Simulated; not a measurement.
# Simulated STM of NCCN on Mg(0001), hcp site, part 2 of 4

What would an STM show on NCCN on Mg(0001), hcp site at several biases?

Plane-wave DFT, PBE-D3(BJ), built-in PAW (the session's first sound run).

So far, work function, upper face (eV): step 2 (relaxation) 4.49.

### 3. Images and spectra

This step: plane-wave DFT, PBE-D3(BJ), built-in PAW; Tersoff-Hamann images.

In the Tersoff-Hamann model the current follows the density of the states between the Fermi level and the bias, at the tip's place. That density is a faint tail, so the mesh is dense, empty bands are added and converged tightly, and narrow windows give the spectrum.

The input, input.yaml:

```yaml
crystal:
  lattice:
    - [9.63, 0.0, 0.0]
    - [4.815, 8.3398246384, 0.0]
    - [0.0, 0.0, 25.11304]
  atoms:
    - { symbol: Mg, position: [0.0, 0.0, 0.338469576] }
    - { symbol: Mg, position: [0.0, 0.33333333, 0.338469576] }
    - { symbol: Mg, position: [0.0, 0.66666667, 0.338469576] }
    - { symbol: Mg, position: [0.33333333, 0.0, 0.338469576] }
    - { symbol: Mg, position: [0.33333333, 0.33333333, 0.338469576] }
    - { symbol: Mg, position: [0.33333333, 0.66666667, 0.338469576] }
    - { symbol: Mg, position: [0.66666667, 0.0, 0.338469576] }
    - { symbol: Mg, position: [0.66666667, 0.33333333, 0.338469576] }
    - { symbol: Mg, position: [0.66666667, 0.66666667, 0.338469576] }
    - { symbol: Mg, position: [0.2226072996, 0.2226072996, 0.4387772608] }
    - { symbol: Mg, position: [0.2228690501, 0.5508267832, 0.443056342] }
    - { symbol: Mg, position: [0.2198609128, 0.8886760895, 0.4409729129] }
    - { symbol: Mg, position: [0.5508267832, 0.2228690501, 0.443056342] }
    - { symbol: Mg, position: [0.5560642615, 0.5560642615, 0.4413365282] }
    - { symbol: Mg, position: [0.5578006847, 0.8889133667, 0.4409048669] }
    - { symbol: Mg, position: [0.8886760895, 0.2198609128, 0.4409729129] }
    - { symbol: Mg, position: [0.8889133667, 0.5578006847, 0.4409048669] }
    - { symbol: Mg, position: [0.8920955126, 0.8920955126, 0.4424801647] }
    - { symbol: Mg, position: [0.0108740229, 0.0108740229, 0.5529797265] }
    - { symbol: Mg, position: [-0.0157285907, 0.3441813256, 0.5391254939] }
    - { symbol: Mg, position: [-0.0013855755, 0.6748623777, 0.5439564428] }
    - { symbol: Mg, position: [0.3441813256, -0.0157285907, 0.5391254939] }
    - { symbol: Mg, position: [0.3318313238, 0.3318313238, 0.5511725381] }
    - { symbol: Mg, position: [0.3343572438, 0.6612301599, 0.5431452237] }
    - { symbol: Mg, position: [0.6748623777, -0.0013855755, 0.5439564428] }
    - { symbol: Mg, position: [0.6612301599, 0.3343572438, 0.5431452237] }
    - { symbol: Mg, position: [0.666863196, 0.666863196, 0.5450338617] }
    - { symbol: "N", position: [0.326838027, 0.326838027, 0.6469487087] }
    - { symbol: C, position: [0.2589753351, 0.2589753351, 0.6310793542] }
    - { symbol: C, position: [0.2016328032, 0.2016328032, 0.5901527271] }
    - { symbol: "N", position: [0.1220857281, 0.1220857281, 0.5845549372] }
kpoints:
  mp_grid: { grid: [6, 6, 1] }
hamiltonian:
  xc: pbe
  dispersion: d3bj
scf:
  occupations: { method: fermi_dirac, width: 0.05 }
  convergence: { dr2_threshold: 1.0e-09 }
  n_extra_bands: 55
efield:
  axis: 3
  dipole_correction: true
  ramp_position: 0.97
  ramp_width: 0.06
output:
  band_densities:
    - { e_range: [-0.2, 0] }
    - { e_range: [-0.7, 0] }
    - { e_range: [-1.5, 0] }
    - { e_range: [0, 0.2] }
    - { e_range: [0, 0.7] }
    - { e_range: [0, 1.5] }
    - { e_range: [-2.0, -1.8] }
    - { e_range: [-1.8, -1.6] }
    - { e_range: [-1.6, -1.4] }
    - { e_range: [-1.4, -1.2] }
    - { e_range: [-1.2, -1.0] }
    - { e_range: [-1.0, -0.8] }
    - { e_range: [-0.8, -0.6] }
    - { e_range: [-0.6, -0.4] }
    - { e_range: [-0.4, -0.2] }
    - { e_range: [0.2, 0.4] }
    - { e_range: [0.4, 0.6] }
    - { e_range: [0.6, 0.8] }
    - { e_range: [0.8, 1.0] }
    - { e_range: [1.0, 1.2] }
    - { e_range: [1.2, 1.4] }
    - { e_range: [1.4, 1.6] }
    - { e_range: [1.6, 1.8] }
    - { e_range: [1.8, 2.0] }
  band_residual_tolerance: 0.0001
  dos: { projected: true, e_range: [-5, 4] }
  write_potential: true
  write_density: true
  volumetric_format: npy
```

Launch:

```bash
$ dft run input.yaml --threads 4 --pin off --max-ram 12288MiB --backend cpu --events-out ev --progress --plain --runs-dir out
```

Numbers of over 12 decimals in the logs are rounded to 6 here.

The program printed:

```text
[...]
Crystal: 31 atoms, lattice volume = 2016.891 Å³
Basis set: ecut = 420 eV, 39329 PW (Γ)
Bands: 199, of which v1, the nominal top of the filled ones, is band 144 counted from 1 (143 counted from 0)
Symmetry: 2 space group operations
[...]
k-points: 13 of 36 (time reversal used)
[...]
SCF iter   1: F=—  HF=-53210.868537 eV  |F-HF|=—  |Δ(HF+E_count)|=         —  Δρ=2.73e-3  dr2=7.66e-1  ethr=1.77e-3  p=-0.374 e·Å  D=-3.36e-2 V/Å  ΔV_dip=0.84 eV  dr2_dipole=2.17e-1  V_vac-E_F(+/−)=4.56/3.72 eV  ⟨swp⟩=9.8  Hψ=13005  notcnv=0  defer=258
[...]
SCF iter  10: F=-53210.823479 eV  HF=-53210.823479 eV  |F-HF|=1.38e-10  |Δ(HF+E_count)|=   1.83e-9  Δρ=7.64e-8  dr2=1.90e-10  ethr=1.00e-12  p=-0.334 e·Å  D=-3.00e-2 V/Å  ΔV_dip=0.75 eV  dr2_dipole=5.28e-12  V_vac-E_F(+/−)=4.50/3.74 eV  ⟨swp⟩=27.1  Hψ=15432  notcnv=0
SCF 1 converged in 10 iterations: F = -53210.823479 eV  dr2 = 1.90e-10
[...]
SCF converged after 10 iterations
Free energy (F): -53210.823479 eV
[...]
Internal energy: -53210.696109 eV  (E = F + TS)
E sigma→0 (E₀):  -53210.759794 eV
Entropy (-TS):   -0.127370 eV (-4.109 meV/atom)
Fermi energy:    -0.890375 eV
Dipole field:    D = -0.029965 V/Å  (p = -0.333990 e·Å, saw-weighted, corrected)
Work function:   Φ+ = 4.4954 eV   Φ− = 3.7429 eV
[...]
--- Band table (eV; the first three rows and the last of 13) ---
  k-point 0: bands = [... 140 lower, -1.1414, -1.1303, -1.0801, -1.0130, -0.8055, -0.7093, -0.5951, -0.0400, ... 51 higher]
  k-point 1: bands = [... 140 lower, -1.2854, -1.1594, -0.9574, -0.8598, -0.7464, -0.4722, -0.3783, -0.1137, ... 51 higher]
  k-point 2: bands = [... 140 lower, -1.3447, -1.2163, -1.0513, -0.9129, -0.7500, -0.6340, -0.5987, -0.3951, ... 51 higher]
  k-point 12: bands = [... 140 lower, -1.1136, -1.1065, -1.0152, -0.9138, -0.7908, -0.7777, -0.6913, -0.3528, ... 51 higher]
--- Band densities, each state counted as filled ---
  window                                       electrons  max residual (eV)  cut levels
  e_range: [-0.2, 0]                            2.888889             2.7e-6           0
  e_range: [-0.7, 0]                            9.888889             2.7e-6           0
  e_range: [-1.5, 0]                           20.666667             2.7e-6           0
  e_range: [0, 0.2]                             3.166667             1.2e-5           0
  e_range: [0, 0.7]                             8.888889             2.9e-5           0
  e_range: [0, 1.5]                            21.222222             2.9e-5           0
  e_range: [-2, -1.8]                           2.000000             1.2e-6           0
  e_range: [-1.8, -1.6]                         2.777778             4.8e-7           0
  e_range: [-1.6, -1.4]                         1.388889             9.4e-7           0
  e_range: [-1.4, -1.2]                         2.555556             1.7e-6           0
  e_range: [-1.2, -1]                           3.055556             1.2e-6           0
  e_range: [-1, -0.8]                           2.555556             1.9e-6           0
  e_range: [-0.8, -0.6]                         2.666667             1.6e-6           0
  e_range: [-0.6, -0.4]                         2.833333             1.6e-6           0
  e_range: [-0.4, -0.2]                         3.111111             2.1e-6           0
  e_range: [0.2, 0.4]                           2.277778             1.3e-5           0
  e_range: [0.4, 0.6]                           3.000000             2.9e-5           0
  e_range: [0.6, 0.8]                           1.888889             1.8e-5           0
  e_range: [0.8, 1]                             3.666667             2.8e-5           0
  e_range: [1, 1.2]                             2.888889             2.6e-5           0
  e_range: [1.2, 1.4]                           2.277778             2.5e-5           0
  e_range: [1.4, 1.6]                           3.611111             2.7e-5           0
  e_range: [1.6, 1.8]                           2.944444             3.0e-5           0
  e_range: [1.8, 2]                             2.833333             3.3e-5           0
```

Run time: 4.8 min. Hardware: 4 threads of Arm Neoverse V1, shared host; peak memory 9.6 GiB; 19 min of CPU time.

This step gave:

* energy at zero smearing: -53210.7598 eV
* work function, upper face: 4.495 eV
* work function, lower face: 3.743 eV
* dipole along the normal: -0.3340 e·Å
* decay constant at -0.2 V: 1.191 Å⁻¹
* decay constant at -0.7 V: 1.211 Å⁻¹
* decay constant at -1.5 V: 1.249 Å⁻¹
* decay constant at +0.2 V: 1.193 Å⁻¹
* decay constant at +0.7 V: 1.187 Å⁻¹
* decay constant at +1.5 V: 1.138 Å⁻¹
* step between the vacuum levels: 0.7525 eV

Tip height over the top atom over a1 and a2. Constant current at the density 1.588e-08 e/Å^3, sample bias +0.2 V.

Values in Å, 12 rows by 16 columns, each cell a mean:
```
4.38 4.34 4.29 4.28 4.30 4.36 4.43 4.47 4.50 4.51 4.50 4.48 4.46 4.44 4.43 4.42
4.44 4.42 4.39 4.35 4.33 4.34 4.38 4.42 4.46 4.47 4.46 4.45 4.43 4.42 4.43 4.44
4.49 4.49 4.47 4.44 4.39 4.37 4.37 4.40 4.44 4.46 4.46 4.45 4.44 4.43 4.44 4.46
4.54 4.57 4.57 4.54 4.47 4.42 4.38 4.38 4.41 4.44 4.46 4.47 4.46 4.45 4.46 4.49
4.58 4.63 4.66 4.64 4.57 4.49 4.40 4.37 4.38 4.41 4.44 4.46 4.46 4.47 4.48 4.51
4.58 4.65 4.71 4.72 4.67 4.58 4.46 4.38 4.36 4.37 4.40 4.42 4.44 4.45 4.47 4.51
4.54 4.62 4.70 4.73 4.72 4.67 4.56 4.47 4.39 4.37 4.37 4.38 4.39 4.40 4.43 4.47
4.48 4.55 4.63 4.68 4.71 4.71 4.67 4.61 4.53 4.47 4.42 4.39 4.37 4.36 4.36 4.40
4.38 4.46 4.56 4.61 4.66 4.70 4.72 4.72 4.67 4.60 4.52 4.45 4.39 4.35 4.31 4.31
4.27 4.34 4.45 4.53 4.60 4.65 4.70 4.73 4.73 4.69 4.60 4.53 4.45 4.39 4.32 4.27
4.24 4.24 4.32 4.41 4.50 4.56 4.62 4.66 4.69 4.67 4.62 4.56 4.49 4.44 4.37 4.31
4.30 4.25 4.24 4.29 4.38 4.45 4.52 4.56 4.59 4.59 4.57 4.54 4.49 4.46 4.42 4.37
```
Columns: a1 from 0 to 0.958; rows upwards: a2 from 0 to 0.958.

Tip height over the top atom over a1 and a2. Constant current at the density 2.077e-06 e/Å^3, sample bias +0.7 V.

Ten even steps from '_' (2.71 Å) to '@' (3.37 Å):
```
::..__________..::::::::::------======--------::
::::....________....::::::::::------------------
--::::....______......::::::::::----------------
----::::::............::::::::::----------------
--------::::..........::::::::::::--------------
======----::::::::::::::::::::::::::----------==
==========--::::::::::::::::::::::::::--------==
==++++++++==--::::::::::::::::::::::::::------==
==++******++==--::::..::::::::::::::::::::::----
==++**######**==::......::::::::::::::::::::::--
==++**%%%%%%##**--::........::::::::::::::::::--
--==**%%@@@@%%##++::______..::::::::::::::::::::
--==++##@@@@@@%%##==..____....::::::::::::::::::
----==**%%@@@@@@%%**==..__......::::::......::::
----==++**%%@@@@@@%%**==::::..::::::::........::
--====++++**%%@@@@@@%%##++--::::::::::........::
::==++++++++**%%@@@@@@%%##**==--::::::....____..
::--++++**++++**%%@@@@@@%%##**==--::::....______
..::==++****++++**%%@@@@@@%%##++==--::::..______
__..::==++****++++**%%@@@@%%##**++==--::::..____
____..--==++++++++++**##%%%%##**++==----::....__
______..::==++++======++********++====--::::..__
________..::--====----====++++++++====----::::..
..________..::::----------============------::::
```
Columns: a1 from 0 to 0.958; rows upwards: a2 from 0 to 0.958.

Tip height over the top atom over a1 and a2. Constant current at the density 5.564e-07 e/Å^3, sample bias -0.2 V.

Ten even steps from '0' (2.49 Å) to '9' (3.43 Å):
```
111111122344455555544322
221112223344555555554432
322222233445556666555443
333222333445566666655544
433333333445566666665554
444433334445566676666555
554444433445566677666655
555554443444566677766655
555665543334556666666655
556666654333455666666655
556777765333345566666555
456788876432334555555554
445788987643233445555544
344689998754333344444444
334578999876433344444433
223457999987654333433332
122346899998765443333322
112234689999876544333221
000233467898876544332221
000023345788876654332211
100002234567776654432211
100000223445666554433211
110000122344555555433221
111100112334455555443321
```
Columns: a1 from 0 to 0.958; rows upwards: a2 from 0 to 0.958.

Tip height over the top atom over a1 and a2. Constant current at the density 1.551e-08 e/Å^3, sample bias -0.2 V.

Ten even steps from '_' (4.10 Å) to '@' (4.74 Å):
```
::..........::----==++******######****++++==--::
::::::....::::--====++****##########****++++==--
----::::::::----==++++**################**++++==
====----------====++****####%%%%%%%%######**++++
++========--======++****####%%%%%%%%%%######**++
**++++++==========++****##%%%%%%%%%%%%%%####****
******++++++======++++**####%%%%%%%%%%%%%%####**
**********++++++++++++****##%%%%%%%%%%%%%%######
##########****++++++++++**####%%%%%%%%%%%%######
##############**++++++++++**####%%%%%%%%%%######
**####%%%%%%####**++++==++++**######%%########**
****##%%%%%%%%%%##**++====++++****##########****
++****##%%@@@@@@%%##**++====++++****************
++++**##%%@@@@@@@@%%##**++++++++++++******++++++
====++**##%%@@@@@@@@%%##**++++++++++++++++++====
----==++**##@@@@@@@@@@%%##**++++++============--
::::--==++**%%@@@@@@@@@@%%##**++++========------
....::::==++**%%@@@@@@@@%%####**++======----::::
........::==++**##%%@@@@%%%%##**++++==----::::..
______....::==++**##%%%%%%%%####**++====--::....
________....::==++**####%%%%####**++++==--::....
__________..::--==++****########****++==--::::..
..________....::--==++****######****++====--::..
....______....::--==++++****####******++==--::::
```
Columns: a1 from 0 to 0.958; rows upwards: a2 from 0 to 0.958.

Density over a1 and a2. Constant height 4.5 Å over the top atom, sample bias +0.2 V.

Ten even steps from '0' (0.85 × 1e-8 e/Å³) to '9' (2.97 × 1e-8 e/Å³):
```
110000011223333333322221
111000001122333332222222
221110001122223222222222
222211111112222222222222
233222111112222222222222
333332211111222222222223
344443221111222222222223
445554322111122222222233
456665432111112222222233
456777543211111222222333
457888754211111122222233
457899865321111112222233
456899986432111111122223
345789987543211111111222
345678998754322111111112
234567888876543221111111
123456788988654322111001
112345678999875432211000
001234567899987543221000
000123456789987654321100
000012345678887654322100
000001234556776654332110
000000123445555544332211
100000112334444443322211
```
Columns: a1 from 0 to 0.958; rows upwards: a2 from 0 to 0.958.

The local density of states 4 A over the top atom by energy, zero at the Fermi level; values in e/(Å³ eV):

```
energy (eV)  mean over the cell  over N (atom 28)  over C (atom 29)
      -1.90              2.5e-8            1.9e-7            1.6e-7
      -1.70              4.7e-8            2.6e-7            2.6e-7
      -1.50              2.6e-8            1.8e-7            1.4e-7
      -1.30              8.1e-8            6.2e-7            4.3e-7
      -1.10              1.0e-7            7.6e-7            4.4e-7
      -0.90              1.4e-7            1.0e-6            5.8e-7
      -0.70              1.2e-7            6.3e-7            3.8e-7
      -0.50              2.1e-7            4.5e-7            3.3e-7
      -0.30              2.4e-7            2.8e-7            2.2e-7
      -0.10              2.5e-7            5.7e-7            3.5e-7
       0.10              2.6e-7            4.9e-7            4.0e-7
       0.30              2.8e-7            5.2e-7            3.3e-7
       0.50              3.9e-7            6.6e-7            3.8e-7
       0.70              1.6e-7            2.2e-7            2.4e-7
       0.90              4.4e-7            5.6e-7            5.3e-7
       1.10              5.1e-7            5.7e-7            7.3e-7
       1.30              4.6e-7            3.6e-7            2.6e-7
       1.50              7.5e-7            6.2e-7            6.9e-7
       1.70              7.5e-7            6.5e-7            8.2e-7
       1.90              3.5e-6            2.0e-6            2.0e-6
```

States from -0.7 to 0 eV. Planar mean of the window's density against height over the top atom:

| height over the top atom (Å) | planar mean of the window's density (e/Å³) |
| --- | --- |
| 1.50 | 8.0e-5 |
| 1.75 | 4.1e-5 |
| 2.00 | 2.1e-5 |
| 2.25 | 1.1e-5 |
| 2.50 | 6.0e-6 |
| 2.75 | 3.2e-6 |
| 3.00 | 1.7e-6 |
| 3.25 | 9.3e-7 |
| 3.50 | 5.1e-7 |
| 3.75 | 2.8e-7 |
| 4.00 | 1.5e-7 |
| 4.25 | 8.2e-8 |
| 4.50 | 4.5e-8 |
| 4.75 | 2.5e-8 |
| 5.00 | 1.4e-8 |
| 5.25 | 7.4e-9 |
| 5.50 | 4.0e-9 |
| 5.75 | 2.2e-9 |
| 6.00 | 1.1e-9 |
| 6.25 | 5.6e-10 |
| 6.50 | 2.5e-10 |
| 6.75 | 9.4e-11 |
| 7.00 | 2.9e-11 |

Projected DOS per atom over height of the atomic layer and energy from the Fermi level. Layers: Mg9 Mg9 Mg9 CN CN from below.

Ten even steps from '0' (0.04 states/eV) to '9' (2.12 states/eV), each cell a mean:
```
00001
00001
00001
00001
00000
00000
00000
00000
00010
00020
00020
00020
11130
10110
11100
10100
11100
10000
10000
10013
10139
00002
```
Columns: height of the atomic layer (Å) from 8.5 to 16.0 (not evenly spaced); rows upwards: energy from the Fermi level (eV) from -4.97 to 3.92.

Band density in the ca plane at fractional y = 0.327, with atoms of Mg and N within 0.2 Å of it.

Values in units of 1e-2 Å⁻³, 13 rows by 16 columns, each cell a mean:
```
0.2 0.4 0.2 0.4 0.5 0.5 0.4 0.2 0.2 0.1 0.0 0.0 0.0 0.0 0.0 0.0
0.1 0.4 0.4 0.4 0.4 0.4 0.4 0.4 0.3 0.1 0.0 0.0 0.0 0.0 0.0 0.0
0.1 0.4 0.4 0.4 0.4 0.5 0.5 0.4 0.4 0.1 0.0 0.0 0.0 0.0 0.0 0.0
0.1 0.3 0.3 0.4 0.5 0.5 0.5 0.3 0.3 0.1 0.0 0.0 0.0 0.0 0.0 0.0
0.1 0.3 0.3 0.4 0.4 0.4 0.4 0.3 0.3 0.1 0.0 0.0 0.0 0.0 0.0 0.0
0.1 0.4 0.4 0.4 0.4 0.3 0.3 0.4 0.4 0.1 0.0 0.0 0.0 0.0 0.0 0.0
0.1 0.4 0.5 0.4 0.3 0.3 0.3 0.4 0.3 0.1 0.0 0.0 0.0 0.0 0.0 0.0
0.1 0.4 0.3 0.4 0.5 0.4 0.4 0.3 0.2 0.3 0.3 0.0 0.0 0.0 0.0 0.0
0.1 0.3 0.3 0.3 0.5 0.5 0.4 0.2 0.1 0.9 1.7 0.1 0.0 0.0 0.0 0.0
0.1 0.3 0.2 0.4 0.4 0.5 0.4 0.2 0.1 0.2 0.8 0.1 0.0 0.0 0.0 0.0
0.1 0.3 0.3 0.4 0.4 0.4 0.4 0.3 0.6 0.5 0.1 0.0 0.0 0.0 0.0 0.0
0.1 0.3 0.3 0.4 0.5 0.6 0.5 0.3 0.8 0.4 0.1 0.0 0.0 0.0 0.0 0.0
0.2 0.3 0.3 0.4 0.5 0.6 0.5 0.2 0.2 0.1 0.0 0.0 0.0 0.0 0.0 0.0
```
Columns run along c (16.0 Å, from fractional 0.25 to 0.89 of the cell), rows up along a (9.6 Å). Atoms in or near the plane, at fractional coordinates: Mg at (0.34, 0.00), Mg at (0.34, 0.33), Mg at (0.34, 0.67), Mg at (0.54, 0.98), Mg at (0.55, 0.33), Mg at (0.54, 0.66), N at (0.65, 0.33).

Band density in the ca plane at fractional y = 0.327, with atoms of Mg and N within 0.2 Å of it.

Ten steps, logarithmic in the rise over the least value, from '0' (0.00 Å⁻³) to '9' (0.11 Å⁻³), each cell a mean:
```
24555454455655555544543332100000000000000000
24556544555555555554445443210000000000000000
24456655555555555555565543210000000000000000
23456665555555555555566543211000000000000000
23456655555555555555566554211000000000000000
23455555555566665555556554321000000000000000
23455444455566666554445554321000000000000000
23454464455566666654564554321000000000000000
23454454455566666654554554321000000000000000
23455544555556666655455554211000000000000000
23455555555555555555566543211000000000000000
23455655555555555555666543211000000000000000
23455655555555555555566543222100000000000000
23456555555666655555555543444310000000000000
23455444456666665554444444687531000000000000
24455564456666665554454235799742000000000000
23455454456666665554343114689852000000000000
23455544555666665554433312467641000000000000
23455555555555555554455544444321000000000000
23455555555555555555566776653210000000000000
23455555555555555555567877643200000000000000
23455544555555566655567776532100000000000000
23455444455655666654345554321000000000000000
23454564455665566654543332110000000000000000
```
Columns run along c (16.0 Å, from fractional 0.25 to 0.89 of the cell), rows up along a (9.6 Å). Atoms in or near the plane, at fractional coordinates: Mg at (0.34, 0.00), Mg at (0.34, 0.33), Mg at (0.34, 0.67), Mg at (0.54, 0.98), Mg at (0.55, 0.33), Mg at (0.54, 0.66), N at (0.65, 0.33).

[end of part 2 of 4]

[Logs are printed without paths, hosts, clocks, repeated set-up lines and the standing remarks that a program may print on its own settings, such as how far it seeks lower states.]

[Hosts, paths, dates, database ids (printed as entryN), source tags and the programs' standing remarks are cut or masked in the printed files.]
